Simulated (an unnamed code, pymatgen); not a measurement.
**Be₂Ni₃Pb: calculated diffraction lines**

```cif
data_sample
_cell_length_a 4.91594
_cell_length_b 4.91594
_cell_length_c 3.44070
_cell_angle_alpha 90.0000
_cell_angle_beta 90.0000
_cell_angle_gamma 120.0000
_space_group_name_H-M_alt 'P6/mmm'
_space_group_IT_number 191
loop_
_space_group_symop_operation_xyz
  'x,y,z'
  '-x,-y,-z'
  'x-y,x,z'
  '-x+y,-x,-z'
  '-y,x-y,z'
  'y,-x+y,-z'
  '-x,-y,z'
  'x,y,-z'
  '-x+y,-x,z'
  'x-y,x,-z'
  'y,-x+y,z'
  '-y,x-y,-z'
  '-y,-x,-z'
  'y,x,z'
  '-x,-x+y,-z'
  'x,x-y,z'
  '-x+y,y,-z'
  'x-y,-y,z'
  'y,x,-z'
  '-y,-x,z'
  'x,x-y,-z'
  '-x,-x+y,z'
  'x-y,-y,-z'
  '-x+y,y,z'
loop_
_atom_site_label
_atom_site_type_symbol
_atom_site_fract_x
_atom_site_fract_y
_atom_site_fract_z
_atom_site_occupancy
  Pb1 Pb 0.000000 0.000000 0.000000 1
  Ni1 Ni 0.000000 0.500000 0.500000 1
  Be1 Be 0.666667 0.333333 0.000000 1
```

The structure is made up (other elements in a known structure type) and was relaxed with DFT (PBEsol) in that symmetry; it need not be stable.

Give the powder pattern for neutrons of λ = 1.225 Å, 2θ from 10° to 70° (lines of intensity 1 or more; isotropic B of 0.21 Å² (Pb), 0.23 Å² (Ni) and 0.48 Å² (Be)).

| 2θ (°) | d (Å) | I | hkl |
| --- | --- | --- | --- |
| 16.544 | 4.2573 | 13.6 | 100 |
| 20.508 | 3.4407 | 1.4 | 001 |
| 26.463 | 2.6760 | 20.7 | 101 |
| 28.859 | 2.4580 | 12.9 | 110 |
| 33.445 | 2.1287 | 49.0 | 200 |
| 35.666 | 2.0000 | 100.0 | 111 |
| 39.553 | 1.8102 | 56.8 | 201 |
| 41.713 | 1.7204 | 31.3 | 002 |
| 44.747 | 1.6091 | 3.8 | 210 |
| 45.164 | 1.5950 | 3.8 | 102 |
| 49.696 | 1.4576 | 13.1 | 211 |
| 51.139 | 1.4191 | 4.3 | 300 |
| 51.516 | 1.4094 | 8.4 | 112 |
| 54.487 | 1.3380 | 40.5 | 202 |
| 55.664 | 1.3119 | 43.8 | 301 |
| 59.786 | 1.2290 | 49.2 | 220 |
| 62.494 | 1.1808 | 2.1 | 310 |
| 62.825 | 1.1752 | 4.1 | 212 |
| 63.905 | 1.1574 | 1.2 | 221 |
| 66.518 | 1.1168 | 8.2 | 311 |
| 67.158 | 1.1074 | 4.1 | 103 |
| 68.043 | 1.0947 | 5.1 | 302 |

The strongest lines are 111 at 35.67°, 201 at 39.55° and 220 at 59.79°. These are simulated lines (pymatgen; kinematic powder neutron diffraction, constant wavelength, bound coherent scattering lengths of natural elements, Lorentz factor 1/(sin² θ cos θ), nuclear scattering alone).

Intensity goes as |F|² × multiplicity × Lorentz factor, with F = Σ b exp(−B s²) × Σ exp 2πi(hx + ky + lz) over the elements, s = sin θ/λ (b in fm):

| hkl | s (Å⁻¹) | Pb: b·T × phase sum | Ni: b·T × phase sum | Be: b·T × phase sum | abs F | m | L | I |
| --- | --- | --- | --- | --- | --- | --- | --- | --- |
| 111 | 0.250 | 9.28 × (1.00) | 10.15 × (1.00) | 7.56 × (2.00) | 34.6 | 12 | 11.2 | 100.0 |
| 001 | 0.145 | 9.36 × (1.00) | 10.25 × (-3.00) | 7.71 × (2.00) | 6.0 | 2 | 32.1 | 1.4 |
| 201 | 0.276 | 9.26 × (1.00) | 10.12 × (-3.00) | 7.51 × (-1.00) | 28.6 | 12 | 9.3 | 56.8 |

For 111, |F| is 63 % of what all atoms in phase would give; for 001 it is 11 %.

Wall times of the underlying runs (Be2Ni3Pb), all on 4 threads of Arm Neoverse V1, shared host:

| program | run | level | atoms | k-mesh | cutoff | wall time |
| --- | --- | --- | --- | --- | --- | --- |
| pymatgen | neutron powder pattern | – | – | – | – | 1.5 s |
| unnamed code | cell relaxation | PBEsol, spin-polarised | 6 | 7×7×7 | 420 eV | 30 s |

[Logs are printed without paths, hosts, clocks, repeated set-up lines and the standing remarks that a program may print on its own settings, such as how far it seeks lower states.]

[A formula made up here can match a known compound.]
